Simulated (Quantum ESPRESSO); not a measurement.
# Kane's exponent for direct tunnelling along [001] in zinc-blende GaN

In a tunnel diode or tunnel transistor, an electron passes from the valence band to the conduction band through a gap tilted by a strong field. The probability of crossing depends exponentially on the field, so the exponent is the first thing a designer needs. We derive it for zero momentum parallel to the junction and work it out for zinc-blende GaN along the cube axis. This phase is metastable and can be grown epitaxially. Its gap is direct, so the crossing needs no phonon.

## From the tilted gap to an area

Let a uniform field F tilt both band edges. An electron of fixed total energy enters the gap at the local valence edge and leaves it at the local conduction edge. Between them its wave decays with a local constant κ. The WKB approximation, with the prefactor set to one, gives

T = exp(−2∫κ dz).

Measured from the local valence edge, the electron's energy E rises from 0 to E_g along the path. Since dz = dE/eF, the path has length w = E_g/eF, and

T = exp[−(2/eF) ∫₀^{E_g} κ dE].

The exponent is thus set by the area I under the curve κ(E).

## The two-band loop

We keep one valence and one conduction state, coupled by a term Pk linear in the wavevector, and neglect the free-electron term and all other bands. The energies then obey

E(E − E_g) = P²k².

Inside the gap k = iκ. With the mass m defined by ħ²/2m = P²/E_g, this becomes

ħ²κ²/2m = E(E_g − E)/E_g.

At an energy δ outside either edge, the same equation reads

δ(1 + δ/E_g) = ħ²k²/2m.

Both edges therefore have the mass m. With 1/m_r = 1/m_c + 1/m_v, equal masses give m = 2m_r. We keep this replacement when the two masses differ slightly.

For the area we put E = (E_g/2)(1 − cos θ):

∫₀^{E_g} √(E(E_g − E)) dE = (E_g²/4) ∫₀^π sin²θ dθ = πE_g²/8.

This is the area of a half disc of diameter E_g. Hence

I = (π/8) √(4m_r/ħ²) E_g^(3/2)

and

T = exp(−B/F), B = 2I/e = π√m_r E_g^(3/2)/(2ħe).

## Numbers for GaN

The gap and one propagating state near each edge are computed values.

| quantity | symbol | value | unit | origin |
| --- | --- | --- | --- | --- |
| gap between the two band edges, from the levels of the ground-state run; both lie at this parallel wavevector | E_g | 1.852 | eV | computed [1] |
| energy above the conduction edge of a propagating state of the lightest conduction band | δ_c | 0.1880 | eV | computed [2] |
| its wavevector along the normal, counted from the extremum at the zone centre | k_c | 0.09654 | 1/Å | computed [2] |
| energy below the valence edge of a propagating state of the lightest valence band | δ_v | 0.1700 | eV | computed [2] |
| its wavevector along the normal, counted from the extremum at the zone centre | k_v | 0.09050 | 1/Å | computed [2] |
| field in the junction | F | 4.2 | MV/cm | chosen condition |

[1] Computed: Quantum ESPRESSO 7.5, plane-wave DFT, LDA, GBRV ultrasoft pseudopotentials.

[2] Computed: Quantum ESPRESSO 7.5, complex band structure by pwcond; plane-wave DFT, LDA, GBRV ultrasoft pseudopotentials.

Constants: ħ^2/2m_0 = 3.81 eV Å².

With masses in units of the free-electron mass m₀, the dispersion outside the gap gives

m = (ħ²/2m₀)k² / [δ(1 + δ/E_g)].

For the conduction edge:

m_c = 3.81 × 0.09654² / [0.1880 × (1 + 0.1880/1.852)] = 0.03551/0.2071 = 0.1715 m₀

For the valence edge:

m_v = 3.81 × 0.09050² / [0.1700 × (1 + 0.1700/1.852)] = 0.03120/0.1856 = 0.1681 m₀

The two masses are nearly equal, as the model assumes. The reduced mass is

m_r = 0.1715 × 0.1681/(0.1715 + 0.1681) = 0.08489 m₀.

The area under the model loop, with m_r in units of m₀, is

I = (π/8) × √(2 × 0.08489/3.81) × 1.852^(3/2) = 0.2089 eV/Å.

Since 1 V/Å = 100 MV/cm,

B = 2 × 0.2089 × 100 = 41.78 MV/cm.

At the chosen field of 4.2 MV/cm, the tunnelling distance is

w = 1.852/4.2 × 100 = 44.1 Å,

about ten cubic cells of edge 4.481 Å. The transmission is

T = exp(−41.78/4.2) = 4.78×10⁻⁵.

## The area under the computed branch

A complex band structure gives κ across the gap without the two-band assumption.

The computed evanescent branch across the gap (computed: Quantum ESPRESSO 7.5, complex band structure by pwcond; plane-wave DFT, LDA, GBRV ultrasoft pseudopotentials):

| E above the valence edge (eV) | κ (1/Å) |
| --- | --- |
| 0.1700 | 0.08500 |
| 0.3400 | 0.1130 |
| 0.5100 | 0.1290 |
| 0.6800 | 0.1390 |
| 0.8500 | 0.1430 |
| 1.020 | 0.1430 |
| 1.190 | 0.1380 |
| 1.360 | 0.1260 |
| 1.530 | 0.1080 |
| 1.700 | 0.07800 |

We join neighbouring points by trapezoids. Between each edge and its nearest point κ rises as a square root, which adds two thirds of κ times the distance to the edge. The sum is

I_ref = 0.2080 eV/Å.

The corresponding field and transmission are

B_ref = 2 × 0.2080 × 100 = 41.60 MV/cm,

T_ref = exp(−41.60/4.2) = 4.99×10⁻⁵.

| step | symbol | value | unit |
| --- | --- | --- | --- |
| conduction mass at the edge | m_c | 0.1715 | m₀ |
| valence mass at the edge | m_v | 0.1681 | m₀ |
| reduced mass | m_r | 0.08489 | m₀ |
| area under the model loop | I | 0.2089 | eV/Å |
| Kane's field, with 1 V/Å = 100 MV/cm | B | 41.78 | MV/cm |
| tunnelling distance | w | 44.1 | Å |
| transmission | T | 4.78×10⁻⁵ | – |
| area under the computed loop | I_ref | 0.2080 | eV/Å |

| quantity | this estimate | held against | unit | estimate less reference |
| --- | --- | --- | --- | --- |
| Kane's field B; reference: twice the area under the computed loop | 41.78 | 41.60 (a) | MV/cm | +0.18 (+0.4 %) |
| transmission at the chosen field; reference: WKB over the computed loop | 4.78×10⁻⁵ | 4.99×10⁻⁵ (a) | – | −2.1×10⁻⁶ (−4.2 %) |

(a) Full calculation, as in [2].

## What the close agreement means

Kane's field comes out 0.4 % above the reference, and the transmission 4.2 % below it. The exponent is about ten, so a small relative error in B appears about ten times larger in T.

The reference has an error of its own. Trapezoids cut below a curve that bends downwards. The same summation applied to the model's half disc, whose exact area is known, falls short by roughly 0.7 %. That is more than the whole miss, so the sign of the difference has no physical meaning. The agreement is good to within about one per cent in B.

Some of it comes from cancellation. At the tabulated point nearest the valence edge, the model gives κ of roughly 0.083 1/Å, below the computed value; at the one nearest the conduction edge it gives roughly 0.079 1/Å, slightly above. The full calculation shows that part of this comes from an offset between the two runs: the band edges of the complex-band run lie a few meV below those of the ground-state run. This offset shifts the loop sideways and hardly changes its area. It also moves the two masses in opposite directions, leaving m_r almost unchanged.

Nor are the inputs independent of the answer. The masses and the evanescent branch belong to the same band structure, and the example was selected for a smooth join between its real and evanescent branches, which favours agreement. The test is whether two states near the edges fix the whole loop between them.

For GaN they do, and symmetry explains much of this. Along [001], without spin-orbit coupling, the s-like conduction state couples to the valence p state pointing along the axis. The heavy valence states have their p orbitals across the axis and do not mix with it. One light valence band and one conduction band therefore close the loop. Spin-orbit coupling would alter the light branch near the valence edge, but it is weak in GaN, where that edge is mainly nitrogen p.

## How likely is the crossing?

For the computed crystal at 4.2 MV/cm, about one approach to the barrier in twenty thousand succeeds. For real zinc-blende GaN this is far too optimistic, because LDA makes the gap much too small, and the reference shares that error. At fixed coupling P the mass grows in proportion to E_g, so B grows as E_g². A gap only a tenth larger would raise B by about a fifth and lower T by a factor of roughly eight.

A device current also needs a prefactor and a sum over parallel momenta, which raise the effective gap and reduce the transmission. In a real junction the field varies along the path, and traps can open additional routes.

Wall times in the study that this comes from, which may hold more runs than are used here (LDA, GaN, 4 atoms), all on 2 MPI ranks of Intel Xeon Platinum 8488C (Sapphire Rapids), shared host:

| program | run | k-mesh | cutoff | wall time |
| --- | --- | --- | --- | --- |
| Quantum ESPRESSO's pw.x | SCF | 8×8×6 | 40 Ry | 14 s |
| Quantum ESPRESSO's pwcond.x | complex bands | – | – | 75 s |

Each time is that of one step. Some steps read the files of earlier runs, which need not all be listed here.
